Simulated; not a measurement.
# RbNbS3 in I4/mmm, a phase reached by a soft mode: following an unstable mode

Wanted: the energy along a soft mode of RbNbS3 in I4/mmm, a phase reached by a soft mode and the structure at the end.

Method: DFT PBE, scalar-relativistic, plane waves, PAW; PAW set soft_1.

The structure was built from a prototype and need not be the compound's stable phase.

## (1) The structure

Symmetry: I4/mmm, No. 139, tetragonal system. Conventional cell: a = 6.934 Å, b = 6.934 Å, c = 9.836 Å, α = 90.00°, β = 90.00°, γ = 90.00°. Nearest to Rb lie 12 S at 3.47 Å. Nb has 6 S at 2.38 to 2.49 Å nearest. Nearest to Nb lie 6 S at 2.41 to 2.54 Å. Nearest to S lie 2 Nb at 2.41 to 2.49 Å and 4 Rb at 3.47 Å. S has 2 Nb at 2.38 to 2.54 Å and 4 Rb at 3.47 Å nearest. Farther neighbours and most contacts between anions are not listed.

## (2) Linear response at the zone centre

This phase was reached earlier by freezing in an unstable mode of a structure of higher symmetry and relaxing. Its zone-centre modes can show that it is still unstable.

Contents of input.yaml:

```yaml
crystal:
  lattice:
    - [-3.4671517956, 3.4671517956, 4.9180390968]
    - [3.4671517956, -3.4671517956, 4.9180390968]
    - [3.4671517956, 3.4671517956, -4.9180390968]
  atoms:
    - { symbol: Rb, position: [0.25, 0.75, 0.5] }
    - { symbol: Rb, position: [0.75, 0.25, 0.5] }
    - { symbol: Nb, position: [0.0, 0.0, 0.0] }
    - { symbol: Nb, position: [0.5, 0.5, 0.0] }
    - { symbol: S, position: [0.2542179262, 0.7457820738, 0.0] }
    - { symbol: S, position: [0.7457820738, 0.2542179262, 0.0] }
    - { symbol: S, position: [0.2414924327, 0.2414924327, 0.0] }
    - { symbol: S, position: [0.7585075673, 0.7585075673, 0.0] }
    - { symbol: S, position: [0.2542179262, 0.2542179262, 0.5084358525] }
    - { symbol: S, position: [0.7457820738, 0.7457820738, 0.4915641475] }
kpoints:
  mp_grid: { grid: [6, 6, 6] }
hamiltonian:
  xc: pbe
  pseudopotentials: { kind: paw, paw: { folder: soft_1 } }
scf:
  occupations: { method: methfessel_paxton, width: 0.2 }
output:
  eigenvalues: true
phonons:
  method: dfpt
```

Launch:

```
$ dft run input.yaml --threads 4 --pin off --max-ram 16384MiB --backend cpu --events-out ev --progress --plain --runs-dir out
```

Numbers of over 12 decimals in the logs are rounded to 6 here.

Output:

```text
Engine: dft, aarch64-unknown-linux-gnu
Pseudopotentials: kind: paw
Pseudopotential: Rb, paw, valence charge 9, recommended cutoff 420 eV (normal), soft_1/Rb.paw
Pseudopotential: Nb, paw, valence charge 13, recommended cutoff 420 eV (normal), soft_1/Nb.paw
Pseudopotential: S, paw, valence charge 6, recommended cutoff 420 eV (normal), soft_1/S.paw
Functional definition: PBE
  parameter kappa = 0.804
  parameter beta = 0.066725
  exchange = pbe_x(kappa = kappa, mu = beta*pi^2/3)
  correlation = pbe_c(beta = beta)
Crystal: 10 atoms, lattice volume = 236.482 Å³
Basis set: ecut = 420 eV, 4645 PW (Γ), exchange–correlation on 96×96×96 points (8 copies of the dense FFT grid, shifted against one another)
Bands: 50, of which v1, the nominal top of the filled ones, is band 40 counted from 1 (39 counted from 0)
Symmetry: 16 space group operations
k-points: 112 of 216 (irreducible under 1 space group operation, time reversal used)
Non-local potential: Rb, projectors of the file, l = 0: 3, l = 1: 2, l = 2: 2
Non-local potential: Nb, projectors of the file, l = 0: 3, l = 1: 2, l = 2: 2, l = 3: 1
Non-local potential: S, projectors of the file, l = 0: 2, l = 1: 2, l = 2: 1
PAW form: soft (Blöchl's): semilocal exchange-correlation on the pseudo side does not see the compensation charge
PAW one-centre angular grid: Rb, 110 points (default); XC on 64 Gauss nodes
PAW one-centre angular grid: Nb, 590 points (default); XC on 64 Gauss nodes
PAW one-centre angular grid: S, 110 points (default); XC on 64 Gauss nodes
Initial density: superposition of atomic densities (chi_scale 0.1, normalization cell, long waves kept (reshape's long-wave potential 0.00 eV rms))
Initial wavefunctions: pseudopotential atomic-orbital guess
Functional: x = pbe(κ = 0.804, μ = 0.219515), c = pbe(β = 0.066725)
SCF iter   1: F=—  HF=-21065.059004 eV  |F-HF|=—  |Δ(HF+E_count)|=         —  Δρ=5.68e-2  dr2=1.67e1  ethr=3.10e-3  ⟨swp⟩=8.9  Hψ=25740  notcnv=0
preconditioner: auto → Resta (q_TF=auto, 2.277 Å⁻¹)  ε∞=4.9  [insulator: Δε(μ)=0.578 eV  Ē_g=9.517 eV  σ=0.200 eV  W_gap=1.06  n_scr=58 (ndim 8)  ℏωp=18.7 eV  f_vac=0.000  D(μ)=-0.04/eV (n_scr^D=0)  ε∞_Penn≈4.9]
SCF iter   2: F=—  HF=-21062.045499 eV  |F-HF|=—  |Δ(HF+E_count)|=    3.01e0  S|Δr|=    0.00e0  Δρ=2.76e-2  dr2=3.50e0  ethr=3.10e-3  ⟨swp⟩=3.6  Hψ=12133  notcnv=0  defer=198
preconditioner: auto → Kerker (q_TF=auto, 2.277 Å⁻¹)  [metal: Δε(μ)=0.103 eV  Ē_g=8.788 eV  σ=0.200 eV  W_gap=0.41  n_scr=58 (ndim 8)  ℏωp=18.7 eV  f_vac=0.000  D(μ)=0.76/eV (n_scr^D=0)]
SCF iter   3: F=—  HF=-21061.420332 eV  |F-HF|=—  |Δ(HF+E_count)|=   6.25e-1  S|Δr|=    0.00e0  Δρ=9.73e-3  dr2=4.41e-1  ethr=3.10e-3  ⟨swp⟩=3.2  Hψ=9808  notcnv=0  defer=198
SCF iter   4: F=—  HF=-21061.422719 eV  |F-HF|=—  |Δ(HF+E_count)|=   2.39e-3  S|Δr|=    0.00e0  Δρ=8.75e-3  dr2=4.35e-1  ethr=5.52e-4  ⟨swp⟩=2.0  Hψ=9346  notcnv=0  defer=198
SCF iter   5: F=—  HF=-21061.381488 eV  |F-HF|=—  |Δ(HF+E_count)|=   4.12e-2  S|Δr|=    0.00e0  Δρ=4.79e-3  dr2=1.32e-1  ethr=5.44e-4  ⟨swp⟩=1.0  Hψ=5490  notcnv=0  defer=198
SCF iter   6: F=—  HF=-21061.363957 eV  |F-HF|=—  |Δ(HF+E_count)|=   1.75e-2  S|Δr|=    0.00e0  Δρ=1.29e-3  dr2=9.94e-3  ethr=1.65e-4  ⟨swp⟩=1.1  Hψ=5418  notcnv=0  defer=198
SCF iter   7: F=—  HF=-21061.362812 eV  |F-HF|=—  |Δ(HF+E_count)|=   1.14e-3  S|Δr|=    0.00e0  Δρ=1.90e-4  dr2=1.60e-4  ethr=1.24e-5  ⟨swp⟩=2.3  Hψ=7733  notcnv=0  defer=198
SCF iter   8: F=—  HF=-21061.362811 eV  |F-HF|=—  |Δ(HF+E_count)|=   8.36e-7  S|Δr|=    0.00e0  Δρ=2.51e-5  dr2=2.65e-6  ethr=2.01e-7  ⟨swp⟩=2.2  Hψ=8441  notcnv=0  defer=198
SCF iter   9: F=—  HF=-21061.362641 eV  |F-HF|=—  |Δ(HF+E_count)|=   1.70e-4  S|Δr|=    0.00e0  Δρ=1.17e-5  dr2=8.68e-7  ethr=3.32e-9  ⟨swp⟩=2.1  Hψ=9030  notcnv=0  defer=198
SCF iter  10: F=—  HF=-21061.362641 eV  |F-HF|=—  |Δ(HF+E_count)|=   1.24e-7  S|Δr|=    0.00e0  Δρ=2.84e-6  dr2=6.19e-8  ethr=1.09e-9  ⟨swp⟩=2.2  Hψ=8809  notcnv=0  defer=198
SCF iter  11: F=—  HF=-21061.362641 eV  |F-HF|=—  |Δ(HF+E_count)|=   6.78e-9  S|Δr|=    0.00e0  Δρ=1.09e-6  dr2=7.06e-9  ethr=7.74e-11  ⟨swp⟩=2.9  Hψ=9796  notcnv=0  defer=198
SCF iter  12: F=—  HF=-21061.362641 eV  |F-HF|=—  |Δ(HF+E_count)|=   4.38e-9  S|Δr|=    0.00e0  Δρ=4.49e-7  dr2=7.41e-10  ethr=8.82e-12  ⟨swp⟩=2.0  Hψ=8505  notcnv=0  defer=198
SCF iter  13: F=—  HF=-21061.362641 eV  |F-HF|=—  |Δ(HF+E_count)|=  8.00e-10  S|Δr|=    0.00e0  Δρ=1.42e-7  dr2=1.08e-10  ethr=1.00e-12  ⟨swp⟩=2.0  Hψ=8780  notcnv=0  defer=198
SCF iter  14: F=—  HF=-21061.362641 eV  |F-HF|=—  |Δ(HF+E_count)|=  2.55e-11  S|Δr|=    0.00e0  Δρ=3.82e-8  dr2=1.09e-11  ethr=1.00e-12  ⟨swp⟩=1.0  Hψ=5402  notcnv=0  defer=198
SCF iter  15: F=-21061.362641 eV  HF=-21061.362641 eV  |F-HF|=3.64e-12  |Δ(HF+E_count)|=  1.09e-11  S|Δr|=    0.00e0  Δρ=1.89e-8  dr2=1.82e-12  ethr=1.00e-12  ⟨swp⟩=16.1  Hψ=32777  notcnv=0
SCF 1 converged in 15 iterations: F = -21061.362641 eV  dr2 = 1.82e-12
  greatest PAW one-centre occupation: 0.998 electrons in one spin orbital (limit 2), on the Nb atom at site 2 (counted from 0), in its partial waves of l = 0
DFPT response loops at Γ: preconditioner auto → Kerker (q_TF=auto, 2.277 Å⁻¹) (partly filled bands, converged f_vac=0.006); β = 1.00, the filter's whole step (`scf.mixing.beta` (0.50) is not read by the response loops under this deck's `scf.mixing.preconditioner`; to damp them name `kerker` or `kerker_dos`, under which they read `scf.mixing.beta`, and type it under 1.00, their step now; both keys bind the ground state too); Broyden in place of MSR1
SCF converged after 15 iterations
Stability not checked: this state was not tested for a lower state beside it, because cold or Methfessel-Paxton smearing, or corrected tetrahedra, fill the levels in a way that the test cannot read (fill_not_monotonic; see scf.lower_state_search)
Free energy (F): -21061.362641 eV
Harris-Foulkes:  -21061.362641 eV  (|F-HF|=3.64e-12)
Internal energy: -21061.373243 eV  (E = F + TS)
E sigma→0 (E₀):  -21061.365291 eV
Entropy (-TS):   0.010602 eV (1.060 meV/atom)
Fermi energy:    6.889353 eV
Step filling:    the computed levels leave a gap of 0.0450 eV = 0.2 smearing widths at the electron count; against every level under it full and every level over it empty, smearing changes F+E_penalty+E_count by +0.157 meV and its σ→0 estimate by -2.494 meV
--- Per-component energies (eV) ---
  E_band       = -512.260832
  E_kinetic    = 1737.420183
  E_local      = -4134.540815  (includes V_loc(G=0)·N_el)
  E_nonlocal   = 765.330602
  E_hartree    = 1322.650063
  E_xc         = -1112.892432
  E_vxc        = -1155.543177  (∫ρ·V_xc dr)
  E_paw        = -15057.627348  (= ΣΔE_a)
  E_vpaw       = -370.227797  (= ΣTr[D̂ρ^β])
  E_aug_tail   = 0.000048  (compensation charges beyond the density's cutoff)
  E_ewald      = -4581.713544
  E_smearing   = 0.010602  (= −TS)
  E_closure    = 0.000000  (closes the sum)
  Σ components = -21061.362641   (vs F -21061.362641, Δ=0.00e0)
--- Band table (eV; the first three rows and the last of 112) ---
  k-point 0: bands = [... 36 lower, 6.3280, 6.4727, 6.4748, 6.4748, 7.0376, 7.1431, 7.1431, 8.2456, ... 6 higher]
  k-point 1: bands = [... 36 lower, 6.2158, 6.2190, 6.6357, 6.6919, 7.1334, 7.3362, 7.4067, 8.2649, ... 6 higher]
  k-point 2: bands = [... 36 lower, 5.8532, 6.1590, 6.1608, 6.2418, 7.1148, 8.2827, 8.3494, 8.3700, ... 6 higher]
  k-point 111: bands = [... 36 lower, 5.2839, 6.1396, 6.1396, 6.3834, 6.9895, 8.3157, 8.7663, 8.7663, ... 6 higher]
--- Phonons (Γ-DFPT): 10 representative perturbations + reference, on 112 of 216 k-points (Σ response iterations 31) ---
  k mesh reduced under 1 symmetry operation, with k and −k counted as one. Each operation leaves every solved perturbation unchanged. A smaller set is not used because it would not reduce the number of displacements times k-points to solve
  ASR residual: 1.061e-4 → 0.000e0 eV/Å²; symmetrization residual: 9.070e-6 eV/Å²
  ASR residual per site (eV/Å²): 1.19e-5 1.19e-5 1.06e-4 1.00e-4 3.51e-5 3.51e-5 2.68e-5 2.68e-5 3.51e-5 3.51e-5
  Γ frequencies (cm⁻¹): -121.43 0.00 0.00 0.00 29.49 29.49 49.78 68.71 73.83 74.21 74.21 76.22 76.22 96.07 97.83 97.83 147.39 147.39 147.80 200.33 201.31 201.31 217.47 217.47 219.06 272.42 295.35 295.35 315.99 441.59
  non-analytic LO–TO correction: not included (Born effective charges unavailable; polar crystals: no LO–TO splitting at Γ)
```

Elapsed: 8.3 min, on 4 threads of Arm Neoverse V2, shared host; peak memory 4 GiB.

The column dr2 measures how far the density is from self-consistency, as an energy; F and HF (Harris–Foulkes) agree once it is small.

This step gave:

- volume per atom: 23.65 Å³
- gap on the k-mesh: 0.04502 eV
- sum-rule residual before enforcement: 1.06e-4 eV/Å²
- point group: 4/mmm
- highest optical mode at the zone centre (no LO-TO term): 441.6 cm⁻¹
- lowest optical zone-centre mode: -121.4 cm⁻¹

Patterns of degenerate modes are one choice out of their space. Modes at Γ, with each element's share of the kinetic energy (negative means imaginary):

| mode | frequency (cm⁻¹) | symmetry | Rb % | Nb % | S % |
| --- | --- | --- | --- | --- | --- |
| 1 | -121.4 | B2g | 0 | 0 | 100 |
| 2 | 0.0 | acoustic | 31 | 34 | 35 |
| 3 | 0.0 | acoustic | 31 | 34 | 35 |
| 4 | 0.0 | acoustic | 31 | 34 | 35 |
| 5 | 29.5 | Eu | 12 | 67 | 21 |
| 6 | 29.5 | Eu | 12 | 67 | 21 |
| 7 | 49.8 | A2u | 14 | 72 | 14 |
| 8 | 68.7 | A2g | 0 | 0 | 100 |
| 9 | 73.8 | B1g | 98 | 0 | 2 |
| 10 | 74.2 | Eg | 92 | 0 | 8 |
| 11 | 74.2 | Eg | 92 | 0 | 8 |
| 12 | 76.2 | Eg | 7 | 0 | 93 |
| 13 | 76.2 | Eg | 7 | 0 | 93 |
| 14 | 96.1 | A2u | 54 | 8 | 38 |
| 15 | 97.8 | Eu | 56 | 2 | 41 |
| 16 | 97.8 | Eu | 56 | 2 | 41 |
| 17 | 147.4 | Eu | 0 | 0 | 100 |
| 18 | 147.4 | Eu | 0 | 0 | 100 |
| 19 | 147.8 | B1u | 0 | 0 | 100 |
| 20 | 200.3 | A2u | 0 | 66 | 34 |
| 21 | 201.3 | Eu | 0 | 89 | 10 |
| 22 | 201.3 | Eu | 0 | 89 | 10 |
| 23 | 217.5 | Eg | 2 | 0 | 98 |
| 24 | 217.5 | Eg | 2 | 0 | 98 |
| 25 | 219.1 | B1g | 2 | 0 | 98 |
| 26 | 272.4 | A1g | 0 | 0 | 100 |
| 27 | 295.4 | Eu | 0 | 7 | 93 |
| 28 | 295.4 | Eu | 0 | 7 | 93 |
| 29 | 316.0 | A2u | 0 | 21 | 79 |
| 30 | 441.6 | A1g | 0 | 0 | 100 |

Displacements in mode 1 (-121.4 cm⁻¹), the largest set to 1:
```
Rb1  0.00  0.00  0.00
Rb2  0.00  0.00  0.00
Nb3  0.00  0.00  0.00
Nb4  0.00  0.00  0.00
S5  -1.00  1.00  0.00
S6   1.00 -1.00  0.00
S7   0.00  0.00  0.00
S8   0.00  0.00  0.00
S9  -1.00 -1.00  0.00
S10  1.00  1.00  0.00
```

Displacements in mode 30 (441.6 cm⁻¹), the largest set to 1:
```
Rb1  0.00  0.00  0.00
Rb2  0.00  0.00  0.00
Nb3  0.00  0.00  0.00
Nb4  0.00  0.00  0.00
S5   0.70 -0.70  0.00
S6  -0.70  0.70  0.00
S7   0.00  0.00 -1.00
S8   0.00  0.00  1.00
S9  -0.70 -0.70  0.00
S10  0.70  0.70  0.00
```

Before it was imposed, the acoustic sum rule was missed by 1.1e-4 eV/Å². Small misses are needed for a sound result but don't prove that mesh and cutoff are converged. The lowest optical mode is imaginary, 121.4i cm⁻¹, so the energy falls along it.

## (3) The mode frozen in, largest atomic shift 0 Å

The mode followed lies at Γ with frequency 121.4i cm⁻¹, the softest among the wavevectors solved. At small amplitude the distorted cell has space group no. 69 by a symmetry search on the positions. The undistorted cell that holds it gives the zero of energy on the same k mesh.

input.yaml: that of step 2 with these lines changed.

```diff
@@ -24,4 +24,4 @@
 output:
+  forces: true
+  stress: true
   eigenvalues: true
-phonons:
-  method: dfpt
```

Output:

```text
[...]
Crystal: 10 atoms, lattice volume = 236.482 Å³
Basis set: ecut = 420 eV, 4645 PW (Γ), exchange–correlation on 96×96×96 points (8 copies of the dense FFT grid, shifted against one another)
Bands: 50, of which v1, the nominal top of the filled ones, is band 40 counted from 1 (39 counted from 0)
Symmetry: 16 space group operations
[...]
k-points: 30 of 216
[...]
k-point 0: bands = [... 36 lower, 6.3281, 6.4728, 6.4749, 6.4749, 7.0377, 7.1432, 7.1432, 8.2457, ... 6 higher]
  k-point 1: bands = [... 36 lower, 6.2159, 6.2191, 6.6358, 6.6920, 7.1335, 7.3363, 7.4068, 8.2651, ... 6 higher]
  k-point 2: bands = [... 36 lower, 5.8533, 6.1591, 6.1609, 6.2419, 7.1149, 8.2828, 8.3496, 8.3701, ... 6 higher]
  k-point 29: bands = [... 36 lower, 5.2839, 6.1398, 6.1398, 6.3836, 6.9896, 8.3159, 8.7664, 8.7664, ... 6 higher]
[key lines of the parts left out:]
SCF converged after 10 iterations
Free energy (F): -21061.362641 eV
Fermi energy:    6.889473 eV
P = ⅓ Tr σ = 0.0055 GPa (0.055 kbar)
```

The job ended after 7.2 s (4 threads; peak memory 0.74 GiB).

Numbers from this step:

```yaml
pressure: 0.005499 GPa
gap_on_the_k_mesh: 0.04504 eV
energy_from_the_undistorted_cell: 0 meV/atom
```

The run ends at a pressure of 0.01 GPa, with forces up to 0.0014 eV/Å.

## (4) The mode frozen in, largest atomic shift 0.04 Å

The atoms are moved along the unstable eigenvector, the largest shift by 0.04 Å, with the cell fixed.

input.yaml, the sections that differ from step 3:

```yaml
crystal:
  lattice:
    - [-3.4671517956, 3.4671517956, 4.9180390968]
    - [3.4671517956, -3.4671517956, 4.9180390968]
    - [3.4671517956, 3.4671517956, -4.9180390968]
  atoms:
    - { symbol: Rb, position: [0.25, 0.75, 0.5] }
    - { symbol: Rb, position: [0.75, 0.25, 0.5] }
    - { symbol: Nb, position: [0.0, 0.0, 0.0] }
    - { symbol: Nb, position: [0.5, 0.5, 0.0] }
    - { symbol: S, position: [0.2582968176, 0.7417031824, 0.0] }
    - { symbol: S, position: [0.7417031824, 0.2582968176, 0.0] }
    - { symbol: S, position: [0.2414924327, 0.2414924327, 0.0] }
    - { symbol: S, position: [0.7585075673, 0.7585075673, 0.0] }
    - { symbol: S, position: [0.2501390348, 0.2501390348, 0.5002780697] }
    - { symbol: S, position: [0.7498609652, 0.7498609652, 0.4997219303] }
# kpoints, hamiltonian, scf, output: as in step 3
```

Output:

```text
[...]
Crystal: 10 atoms, lattice volume = 236.482 Å³
Basis set: ecut = 420 eV, 4645 PW (Γ), exchange–correlation on 96×96×96 points (8 copies of the dense FFT grid, shifted against one another)
Bands: 50, of which v1, the nominal top of the filled ones, is band 40 counted from 1 (39 counted from 0)
Symmetry: 8 space group operations
[...]
k-points: 46 of 216
[...]
k-point 0: bands = [... 36 lower, 6.2786, 6.4745, 6.4772, 6.4779, 7.0913, 7.0914, 7.2126, 8.2452, ... 5 higher]
  k-point 1: bands = [... 36 lower, 6.2145, 6.2165, 6.6736, 6.6784, 7.2039, 7.3634, 7.3693, 8.2575, ... 5 higher]
  k-point 2: bands = [... 36 lower, 5.8629, 6.1568, 6.1574, 6.1646, 7.1875, 8.2742, 8.3550, 8.3593, ... 5 higher]
  k-point 45: bands = [... 36 lower, 5.2847, 6.1386, 6.1454, 6.3274, 7.0497, 8.3128, 8.7372, 8.8079, ... 5 higher]
[key lines of the parts left out:]
SCF converged after 10 iterations
Free energy (F): -21061.363930 eV
Fermi energy:    6.885299 eV
P = ⅓ Tr σ = 0.1123 GPa (1.123 kbar)
```

Wall time 10 s (4 threads); peak memory 0.83 GiB; 40 s of CPU time.

This step gave:

```
pressure                         : 0.1123 GPa
gap on the k-mesh                : 0.2907 eV
energy from the undistorted cell : -0.357 meV/atom
```

The energy, extrapolated to zero smearing, is -0.36 meV/atom against the undistorted cell.

The run ends at a pressure of 0.11 GPa, with forces up to 0.064 eV/Å.

## (5) Energy along the mode, all amplitudes (two of the runs are shown above)

An imaginary frequency means negative curvature, so the energy should fall and then rise again as anharmonic terms take over.

Numbers from this step:

| Quantity | Value |
| --- | --- |
| depth at the lowest point sampled | 0.357 meV/atom |
| largest atomic shift at that point | 0.04 Å |

The energy from the parent by largest atomic shift:

| largest atomic shift (Å) | energy from the parent (meV/atom) |
| --- | --- |
| 0.0000 | 0 |
| 0.0400 | -0.357 |
| 0.0800 | 2.56 |
| 0.1400 | 18.4 |

Displacement at unit largest shift by atom:

| atom | x (Å) | y (Å) | z (Å) | size |
| --- | --- | --- | --- | --- |
| Rb1 | 0.000 | 0.000 | 0.000 | 0.000 |
| Rb2 | 0.000 | 0.000 | 0.000 | 0.000 |
| Nb3 | 0.000 | 0.000 | 0.000 | 0.000 |
| Nb4 | 0.000 | 0.000 | 0.000 | 0.000 |
| S5 | -0.707 | 0.707 | 0.000 | 1.000 |
| S6 | 0.707 | -0.707 | 0.000 | 1.000 |
| S7 | 0.000 | 0.000 | 0.000 | 0.000 |
| S8 | 0.000 | 0.000 | 0.000 | 0.000 |
| S9 | -0.707 | -0.707 | 0.000 | 1.000 |
| S10 | 0.707 | 0.707 | 0.000 | 1.000 |

The lowest of the steps tried is at 0.04 Å, 0.357 meV/atom below the parent; the bottom of the well need not coincide with a step.

(Part 1 of 3 ends here.)

[Logs are printed without paths, hosts, clocks, repeated set-up lines and the standing remarks that a program may print on its own settings, such as how far it seeks lower states.]

[Hosts, paths, dates, database ids (printed as entryN), source tags and the programs' standing remarks are cut or masked in the printed files.]
